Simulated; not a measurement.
# What SnI2 (model cell, started as fluorite) distorts into, part 2 of 2

Wanted: the energy along a soft mode of SnI2 (model cell, started as fluorite) and the structure at the end.

DFT r2SCAN, scalar-relativistic, plane waves, PAW.

So far, highest frequency on the path or at a solved wavevector (cm⁻¹): step 2 (the dispersion) 113. Also lowest frequency on the path (cm⁻¹): step 2 -53.6.

The structure was built from a prototype and need not be the compound's stable phase.

### 6. Relaxing from the distorted cell

Starting from the lowest point found, all atoms and the cell are let go, so that strain and other modes of the same symmetry can join in.

The input, input.yaml:

```yaml
crystal:
  lattice:
    - [0.0, -3.9145805793, -3.9145805793]
    - [0.0, 3.9145805793, -3.9145805793]
    - [7.8291611585, 0.0, 0.0]
  atoms:
    - { symbol: Sn, position: [-0.0812853498, 0.0, 0.0] }
    - { symbol: Sn, position: [0.5812853498, 0.5, 0.5] }
    - { symbol: I, position: [-0.0097441, 0.5, 0.75] }
    - { symbol: I, position: [0.5097441, 0.0, 0.25] }
    - { symbol: I, position: [0.9902559, 0.5, 0.25] }
    - { symbol: I, position: [0.5097441, 0.0, 0.75] }
kpoints:
  mp_grid: { grid: [4, 4, 4] }
hamiltonian:
  xc: r2scan
scf:
  occupations: { method: fixed }
output:
  forces: true
  stress: true
  eigenvalues: true
relax:
  adjacent_minimum: "off"
  f_tol: 0.002
  max_steps: 120
  cell: { stress_tol: 0.03 }
```

Started as:

```console
$ dft run input.yaml --threads 4 --pin off --max-ram 7168MiB --backend cpu --events-out ev --progress --plain --runs-dir out
```

Numbers of over 12 decimals in the logs are rounded to 6 here.

What it wrote:

```text
[...]
Crystal: 6 atoms, lattice volume = 239.947 Å³
Basis set: ecut = 500 eV, 6097 PW (Γ), exchange–correlation on 180×180×240 points (64 copies of the dense FFT grid, shifted against one another)
Bands: 58, of which v1, the nominal top of the filled ones, is band 48 counted from 1 (47 counted from 0)
Symmetry: 8 space group operations
[...]
k-points: 27 of 64
[...]
SCF iter   1: F=—  HF=-42191.655290 eV  |F-HF|=—  |Δ(HF+E_count)|=         —  Δρ=3.07e-3  dr2=2.58e-2  dr2_τ=4.22e-3  ethr=1.77e-3  ⟨swp⟩=5.0  Hψ=5130  notcnv=0  defer=207
[...]
SCF iter   7: F=-42191.676775 eV  HF=-42191.676775 eV  |F-HF|=6.43e-9  |Δ(HF+E_count)|=   9.77e-7  Δρ=4.49e-6  dr2=6.59e-8  dr2_τ=2.55e-9  ethr=1.04e-10  ⟨swp⟩=16.6  Hψ=10221  notcnv=0
SCF 1 converged in 7 iterations: F = -42191.676775 eV  dr2 = 6.59e-8
[...]
relax step   1: F+E_penalty+E_count = -42191.67677530 eV  Δ(F+E_penalty+E_count) = +0.000e0 eV  max|allowed force component| = 1.675e-1 eV/Å  Δτ_max = 0.0000 Å  P = +1.553 GPa  Ω = 239.947 Å³  (7 SCF iters, dr2 threshold 1.00e-7 eV, accepted)
Crystal: 6 atoms, lattice volume = 252.559 Å³
Basis set: ecut = 500 eV, 6409 PW (Γ), exchange–correlation on 180×180×240 points (64 copies of the dense FFT grid, shifted against one another)
[...]
iter 1 solved again at ethr=1.80e-4 eV; its pass at ethr=3.10e-3 eV (dr2=1.73e-1 eV) is discarded
[...]
SCF iter   7: F=-42191.770425 eV  HF=-42191.770425 eV  |F-HF|=9.11e-8  |Δ(HF+E_count)|=   2.52e-7  Δρ=5.51e-6  dr2=1.72e-7  dr2_τ=1.03e-9  ethr=6.25e-10  ⟨swp⟩=15.6  Hψ=8988  notcnv=0
SCF 2 converged in 7 iterations: F = -42191.770425 eV  dr2 = 1.72e-7
relax step   2: F+E_penalty+E_count = -42191.77042544 eV  Δ(F+E_penalty+E_count) = -9.365e-2 eV  max|allowed force component| = 1.252e-1 eV/Å  Δτ_max = 0.1021 Å  P = +0.033 GPa  Ω = 252.559 Å³  energy of the carried Pulay correction = -1.366e-3 eV  (7 SCF iters, dr2 threshold 6.00e-7 eV, accepted)
Crystal: 6 atoms, lattice volume = 262.127 Å³
Basis set: ecut = 500 eV, 6645 PW (Γ), exchange–correlation on 180×180×240 points (64 copies of the dense FFT grid, shifted against one another)
[...]
SCF iter   6: F=-42191.805984 eV  HF=-42191.805984 eV  |F-HF|=4.68e-7  |Δ(HF+E_count)|=   5.38e-6  Δρ=1.05e-5  dr2=4.84e-7  dr2_τ=4.51e-9  ethr=6.25e-10  ⟨swp⟩=14.4  Hψ=9573  notcnv=0
SCF 3 converged in 6 iterations: F = -42191.805984 eV  dr2 = 4.84e-7
[...]
relax step   3: F+E_penalty+E_count = -42191.80598398 eV  Δ(F+E_penalty+E_count) = -3.556e-2 eV  max|allowed force component| = 1.006e-1 eV/Å  Δτ_max = 0.0720 Å  P = -0.171 GPa  Ω = 262.127 Å³  energy of the carried Pulay correction = -2.356e-3 eV  (6 SCF iters, dr2 threshold 6.00e-7 eV, accepted)
[... from here on, the SCF cycles and remarks between the steps are left out ...]
relax step   4: F+E_penalty+E_count = -42191.86545817 eV  Δ(F+E_penalty+E_count) = -5.947e-2 eV  max|allowed force component| = 6.795e-2 eV/Å  Δτ_max = 0.0900 Å  P = +0.094 GPa  Ω = 263.703 Å³  energy of the carried Pulay correction = -2.516e-3 eV  (7 SCF iters, dr2 threshold 6.00e-7 eV, accepted)
relax step   5: F+E_penalty+E_count = -42191.92997199 eV  Δ(F+E_penalty+E_count) = -6.451e-2 eV  max|allowed force component| = 2.486e-2 eV/Å  Δτ_max = 0.1048 Å  P = +0.085 GPa  Ω = 265.775 Å³  energy of the carried Pulay correction = -2.724e-3 eV  (7 SCF iters, dr2 threshold 4.93e-7 eV, accepted)
relax step   6: F+E_penalty+E_count = -42191.96944037 eV  Δ(F+E_penalty+E_count) = -3.947e-2 eV  max|allowed force component| = 9.680e-2 eV/Å  Δτ_max = 0.1025 Å  P = +0.206 GPa  Ω = 268.171 Å³  energy of the carried Pulay correction = -2.963e-3 eV  (7 SCF iters, dr2 threshold 4.47e-7 eV, accepted)
relax step   7: F+E_penalty+E_count = -42191.99042659 eV  Δ(F+E_penalty+E_count) = -2.099e-2 eV  max|allowed force component| = 1.411e-1 eV/Å  Δτ_max = 0.0805 Å  P = +0.098 GPa  Ω = 268.917 Å³  energy of the carried Pulay correction = -3.037e-3 eV  (7 SCF iters, dr2 threshold 6.00e-7 eV, accepted)
relax step   8: F+E_penalty+E_count = -42192.00995006 eV  Δ(F+E_penalty+E_count) = -1.952e-2 eV  max|allowed force component| = 1.152e-1 eV/Å  Δτ_max = 0.0299 Å  P = +0.131 GPa  Ω = 266.528 Å³  energy of the carried Pulay correction = -2.799e-3 eV  (6 SCF iters, dr2 threshold 6.00e-7 eV, accepted)
relax step   9: F+E_penalty+E_count = -42192.02894385 eV  Δ(F+E_penalty+E_count) = -1.899e-2 eV  max|allowed force component| = 3.197e-2 eV/Å  Δτ_max = 0.0570 Å  P = -0.106 GPa  Ω = 265.441 Å³  energy of the carried Pulay correction = -2.690e-3 eV  (7 SCF iters, dr2 threshold 6.00e-7 eV, accepted)
relax step  10: F+E_penalty+E_count = -42192.02985248 eV  Δ(F+E_penalty+E_count) = -9.086e-4 eV  max|allowed force component| = 2.034e-2 eV/Å  Δτ_max = 0.0243 Å  P = +0.148 GPa  Ω = 262.670 Å³  energy of the carried Pulay correction = -2.411e-3 eV  (7 SCF iters, dr2 threshold 6.39e-8 eV, accepted)
relax step  11: F+E_penalty+E_count = -42192.03089779 eV  Δ(F+E_penalty+E_count) = -1.045e-3 eV  max|allowed force component| = 3.118e-4 eV/Å  Δτ_max = 0.0061 Å  P = +0.003 GPa  Ω = 264.176 Å³  energy of the carried Pulay correction = -2.563e-3 eV  (5 SCF iters, dr2 threshold 8.40e-8 eV, accepted)
relax step  12: F+E_penalty+E_count = -42192.03086613 eV  Δ(F+E_penalty+E_count) = +3.166e-5 eV  max|allowed force component| = 3.898e-3 eV/Å  Δτ_max = 0.0023 Å  P = +0.010 GPa  Ω = 264.510 Å³  energy of the carried Pulay correction = -2.597e-3 eV  (8 SCF iters, accepted)
relax step  13: F+E_penalty+E_count = -42192.03091431 eV  Δ(F+E_penalty+E_count) = -4.818e-5 eV  max|allowed force component| = 1.396e-4 eV/Å  Δτ_max = 0.0017 Å  P = +0.001 GPa  Ω = 264.363 Å³  energy of the carried Pulay correction = -2.582e-3 eV  (6 SCF iters, dr2 threshold 9.50e-10 eV, accepted)
relax step  14: F+E_penalty+E_count = -42192.05703785 eV  Δ(F+E_penalty+E_count) = -2.612e-2 eV  max|allowed force component| = 4.423e-4 eV/Å  Δτ_max = 0.0000 Å  P = +0.145 GPa  Ω = 264.363 Å³  stress off target by 4.11e-1 GPa  SCF on the basis re-selected at this cell (its energy is not comparable with the rows above)  (9 SCF iters)
relax step  15: F+E_penalty+E_count = -42192.07008541 eV  Δ(F+E_penalty+E_count) = -1.305e-2 eV  max|allowed force component| = 5.501e-3 eV/Å  Δτ_max = 0.0175 Å  P = +0.026 GPa  Ω = 268.800 Å³  energy of the carried Pulay correction = -4.555e-4 eV  (6 SCF iters, dr2 threshold 4.23e-7 eV, accepted)
relax step  16: F+E_penalty+E_count = -42192.07464193 eV  Δ(F+E_penalty+E_count) = -4.557e-3 eV  max|allowed force component| = 1.568e-2 eV/Å  Δτ_max = 0.0225 Å  P = +0.056 GPa  Ω = 270.071 Å³  energy of the carried Pulay correction = -6.039e-4 eV  (7 SCF iters, dr2 threshold 4.53e-8 eV, accepted)
relax step  17: F+E_penalty+E_count = -42192.07524610 eV  Δ(F+E_penalty+E_count) = -6.042e-4 eV  max|allowed force component| = 2.876e-3 eV/Å  Δτ_max = 0.0103 Å  P = +0.009 GPa  Ω = 271.147 Å³  energy of the carried Pulay correction = -7.149e-4 eV  (7 SCF iters, dr2 threshold 2.42e-8 eV, accepted)
relax step  18: F+E_penalty+E_count = -42192.07520516 eV  Δ(F+E_penalty+E_count) = +4.094e-5 eV  max|allowed force component| = 2.414e-3 eV/Å  Δτ_max = 0.0033 Å  P = -0.010 GPa  Ω = 271.605 Å³  energy of the carried Pulay correction = -7.629e-4 eV  (7 SCF iters, dr2 threshold 5.17e-10 eV, accepted)
relax step  19: F+E_penalty+E_count = -42192.07523609 eV  Δ(F+E_penalty+E_count) = -3.092e-5 eV  max|allowed force component| = 3.274e-4 eV/Å  Δτ_max = 0.0016 Å  P = -0.000 GPa  Ω = 271.471 Å³  energy of the carried Pulay correction = -7.487e-4 eV  (6 SCF iters, dr2 threshold 3.64e-10 eV, accepted)
Basis set: ecut = 500 eV, 6863 PW (Γ), exchange–correlation on 240×144×240 points (64 copies of the dense FFT grid, shifted against one another)
[...]
SCF iter   7: F=-42192.076373 eV  HF=-42192.076373 eV  |F-HF|=2.91e-11  |Δ(HF+E_count)|=  7.28e-11  Δρ=4.10e-8  dr2=1.73e-11  dr2_τ=3.09e-13  ethr=1.00e-12  ⟨swp⟩=17.9  Hψ=10580  notcnv=0
SCF 20 converged in 7 iterations: F = -42192.076373 eV  dr2 = 1.73e-11
relax step  20: F+E_penalty+E_count = -42192.07637270 eV  Δ(F+E_penalty+E_count) = -1.137e-3 eV  max|allowed force component| = 3.430e-4 eV/Å  Δτ_max = 0.0000 Å  P = +0.001 GPa  Ω = 271.471 Å³  stress off target by 5.39e-3 GPa  SCF on the basis re-selected at this cell (its energy is not comparable with the rows above)  (7 SCF iters)
[...]
SCF converged after 7 iterations
Free energy (F): -42192.076373 eV
[...]
Internal energy: -42192.076373 eV  (E = F + TS)
E sigma→0 (E₀):  -42192.076373 eV
Fermi energy:    3.977016 eV
[...]
--- Forces (eV/Å), atoms counted from 1 ---
  atom   1  Sn     0.00000000     0.00008959     0.00008959
  atom   2  Sn    -0.00000000    -0.00008959    -0.00008959
  atom   3  I     -0.00034299     0.00007108     0.00007108
  atom   4  I     -0.00034299    -0.00007108    -0.00007108
  atom   5  I      0.00034299     0.00007108     0.00007108
  atom   6  I      0.00034299    -0.00007108    -0.00007108
  max |Σ_I F_I| component: 8.67e-19 eV/Å
--- Stress (GPa, compression-positive) ---
       -0.000589       0.000000       0.000000
        0.000000       0.001049       0.004345
        0.000000       0.004345       0.001049
  P = ⅓ Tr σ = 0.0005 GPa (0.005 kbar)
--- Band table (eV; the first three rows and the last of 27) ---
  k-point 0: bands = [... 44 lower, 3.0878, 3.2414, 3.2653, 3.3395, 5.8309, 6.7669, 7.1492, 7.5992, ... 6 higher]
  k-point 1: bands = [... 44 lower, 3.1784, 3.2757, 3.3940, 3.4901, 6.2491, 6.9561, 6.9718, 7.3567, ... 6 higher]
  k-point 2: bands = [... 44 lower, 3.1342, 3.1342, 3.7139, 3.7139, 6.8328, 6.8328, 7.1157, 7.1157, ... 6 higher]
  k-point 26: bands = [... 44 lower, 2.6839, 2.6839, 3.3891, 3.3891, 6.7510, 6.7510, 7.4605, 7.4605, ... 6 higher]
--- Relaxed structure (18 steps of the walk, 18 accepted, 2 SCFs on fresh bases) ---
  F+E_penalty+E_count = -42192.07637270 eV   max|allowed force component| = 3.430e-4 eV/Å   (the final SCF, on the basis selected at the relaxed cell)
  cell:  # Å, volume = 271.4710 Å³
    - [0, -5.313164, -5.313164]
    - [0, 3.137052, -3.137052]
    - [8.143639, 0, 0]
  atoms:
    - { symbol: Sn, position: [-0.166687, 0.0, -1.800273101673125e-19] }
    - { symbol: Sn, position: [0.666687, 0.500000, 0.500000] }
    - { symbol: I, position: [-0.00617422, 0.5, 0.750177] }
    - { symbol: I, position: [0.506174, 0.0, 0.250177] }
    - { symbol: I, position: [0.993826, 0.500000, 0.249823] }
    - { symbol: I, position: [0.506174, 0.0, 0.749823] }
```

It took 4.7 min on 4 threads of Arm Neoverse V1, shared host; peak memory 1.5 GiB; 19 min of CPU time.

Relaxation path:

```csv
step,energy less that of the first step (eV),largest force component (eV/Å),pressure (GPa),volume (Å³)
1,0.0000,0.1675,1.55,239.95
2,-0.0937,0.1252,0.03,252.56
3,-0.1292,0.1006,-0.17,262.13
4,-0.1887,0.0679,0.09,263.70
5,-0.2532,0.0249,0.08,265.78
6,-0.2927,0.0968,0.21,268.17
7,-0.3137,0.1411,0.10,268.92
8,-0.3332,0.1152,0.13,266.53
9,-0.3522,0.0320,-0.11,265.44
10,-0.3531,0.0203,0.15,262.67
11,-0.3541,0.0003,0.00,264.18
12,-0.3541,0.0039,0.01,264.51
13,-0.3541,0.0001,0.00,264.36
14*,-0.3803,0.0004,0.15,264.36
15,-0.3933,0.0055,0.03,268.80
16,-0.3979,0.0157,0.06,270.07
17,-0.3985,0.0029,0.01,271.15
18,-0.3984,0.0024,-0.01,271.61
19,-0.3985,0.0003,0.00,271.47
20*,-0.3996,0.0003,0.00,271.47
```

Relaxation steps marked * repeat the geometry before them on a plane-wave basis chosen anew for their cell, so energy and pressure can jump there.

Forces are held to the 8 operations that the run works with; a distortion that breaks them can't arise in this run.

```csv
cell as run,before,after,change
a (Å),5.536,7.514,+35.7 %
b (Å),5.536,4.436,-19.9 %
c (Å),7.829,8.144,+4.0 %
volume (Å³/atom),39.99,45.25,+13.1 %
```

The atoms that moved most (Å, as changes of fractional coordinates times the final cell):

```csv
atom,dx,dy,dz,length
Sn1,0.000,0.454,0.454,0.642
Sn2,0.000,-0.454,-0.454,0.642
I5,-0.001,-0.019,-0.019,0.027
I4,0.001,0.019,0.019,0.027
I3,0.001,-0.019,-0.019,0.027
I6,-0.001,0.019,0.019,0.027
```

Numbers from this step:

- pressure: 5.03e-4 GPa
- gap on the k-mesh: 1.843 eV
- volume per atom: 45.25 Å³

The distorted start has space group Pmmn; the relaxation ends in Pmmn.

### 7. The new phase in its own primitive cell

The relaxed structure is symmetrised, reduced to its primitive cell and relaxed tightly, as its phonons need.

The input, input.yaml:

```yaml
crystal:
  lattice:
    - [4.4364607966, 0.0, 0.0]
    - [0.0, 8.143639189, 0.0]
    - [0.0, 0.0, 7.5139482688]
  atoms:
    - { symbol: Sn, position: [0.0, 0.0, 0.583313167] }
    - { symbol: Sn, position: [0.5, 0.5, 0.416686833] }
    - { symbol: I, position: [0.5, 0.2498226571, 0.7438257796] }
    - { symbol: I, position: [0.0, 0.7498226571, 0.2561742204] }
    - { symbol: I, position: [0.5, 0.7501773429, 0.7438257796] }
    - { symbol: I, position: [0.0, 0.2501773429, 0.2561742204] }
kpoints:
  mp_grid: { grid: [6, 4, 4] }
hamiltonian:
  xc: r2scan
scf:
  occupations: { method: fixed }
output:
  forces: true
  stress: true
  eigenvalues: true
relax:
  adjacent_minimum: "off"
  f_tol: 0.001
  max_steps: 60
  cell: { stress_tol: 0.01 }
```

What it wrote:

```text
[...]
Crystal: 6 atoms, lattice volume = 271.471 Å³
Basis set: ecut = 500 eV, 6863 PW (Γ), exchange–correlation on 144×240×240 points (64 copies of the dense FFT grid, shifted against one another)
Bands: 58, of which v1, the nominal top of the filled ones, is band 48 counted from 1 (47 counted from 0)
Symmetry: 8 space group operations
[...]
k-points: 36 of 96
[...]
cell:  # Å, volume = 271.2716 Å³
    - [4.399596, 0.0, 0.0]
    - [0.0, 8.155923, 0.0]
    - [0.0, 0.0, 7.559940]
  atoms:
    - { symbol: Sn, position: [0, 0.0, 0.583127] }
    - { symbol: Sn, position: [0.5, 0.500000, 0.416873] }
    - { symbol: I, position: [0.5, 0.249400, 0.744069] }
    - { symbol: I, position: [0, 0.749400, 0.255931] }
    - { symbol: I, position: [0.5, 0.750600, 0.744069] }
    - { symbol: I, position: [0, 0.250600, 0.255931] }
[key lines of the parts left out:]
SCF converged after 7 iterations
Free energy (F): -42192.078564 eV
Fermi energy:    4.024368 eV
P = ⅓ Tr σ = 0.0034 GPa (0.034 kbar)
```

Elapsed: 2.6 min, on 4 threads; peak memory 1.5 GiB; 10 min of CPU time.

The steps of the relaxation:

```csv
step,energy less that of the first step (eV),largest force component (eV/Å),pressure (GPa),volume (Å³)
1,0.0000,0.0044,0.00,271.47
2,-0.0002,0.0040,-0.01,271.21
3,-0.0004,0.0085,0.00,271.06
4,-0.0005,0.0073,-0.01,270.99
5,-0.0001,0.0230,0.09,270.59
6,-0.0005,0.0003,0.00,271.27
7,-0.0005,0.0006,0.00,271.27
8*,-0.0005,0.0006,0.00,271.27
```

Relaxation steps marked * repeat the geometry before them on a plane-wave basis chosen anew for their cell, so energy and pressure can jump there. Relaxation step 5 was tried and not accepted.

The run keeps the 8 symmetry operations that it works with, so distortions that break them were not tested.

```csv
"conventional cell, symmetrised",before,after,change
a (Å),4.436,4.400,-0.8 %
b (Å),8.144,8.156,+0.2 %
c (Å),7.514,7.560,+0.6 %
volume (Å³/atom),45.25,45.21,-0.1 %
```

Final coordinates:

```
Sn I
1.0
     4.39960    0.00000    0.00000
     0.00000    8.15592    0.00000
     0.00000    0.00000    7.55994
Sn I
2 4
Direct
  0.00000 0.00000 0.58313
  0.50000 0.50000 0.41687
  0.50000 0.24940 0.74407
  0.00000 0.74940 0.25593
  0.50000 0.75060 0.74407
  0.00000 0.25060 0.25593
```

Numbers from this step:

* pressure: 0.003420 GPa
* gap on the k-mesh: 1.787 eV
* volume per atom: 45.21 Å³
* direct gap on mesh: 2.298 eV

The largest force component left is 0.65 meV/Å and the pressure is 0.003 GPa, within the tolerances set. The cell now holds 45.21 Å³/atom.

### 8. Summary of results

```json
{
  "unstable mode of the parent": "q = (0, -0.5, -0.5), 52i cm⁻¹",
  "depth at the lowest point sampled": "14.2 meV/atom",
  "largest atomic shift at that point": "0.45 Å",
  "space group reached (within 0.01 Å)": "Pmmn",
  "energy gained over the parent (first relaxation, on the mesh of the frozen mode)": "80.8 meV/atom",
  "volume per atom, phase reached": "45.2 Å³",
  "gap on the k-mesh, phase reached": "1.79 eV"
}
```

**Reading.** Along this mode the structure falls into Pmmn, 80.8 meV/atom below the parent. At the parent's cell the well is 14.24 meV/atom deep on the steps tried, with its lowest point at a shift of 0.45 Å. Relaxing atoms and cell changes the gain by +66.60 meV/atom against the lowest step (energies at zero smearing). Most of the total comes from this relaxation. The modes of the phase reached were not computed on this path. Of the 3 patterns followed to their end from this parent, this one reaches the lowest energy. Each path keeps the symmetry of its pattern, so a lower phase may lie along a pattern not tried. The program warns that the interpolation holds no quadrupole term, so branches close to Γ can be off in this crystal. Spin-orbit coupling is left out, which can matter for the heavy elements here. The starting cell was built on a prototype and not taken from a measurement, so the phase need not exist.

[Logs are printed without paths, hosts, clocks, repeated set-up lines and the standing remarks that a program may print on its own settings, such as how far it seeks lower states.]

[Hosts, paths, dates, database ids (printed as entryN), source tags and the programs' standing remarks are cut or masked in the printed files.]
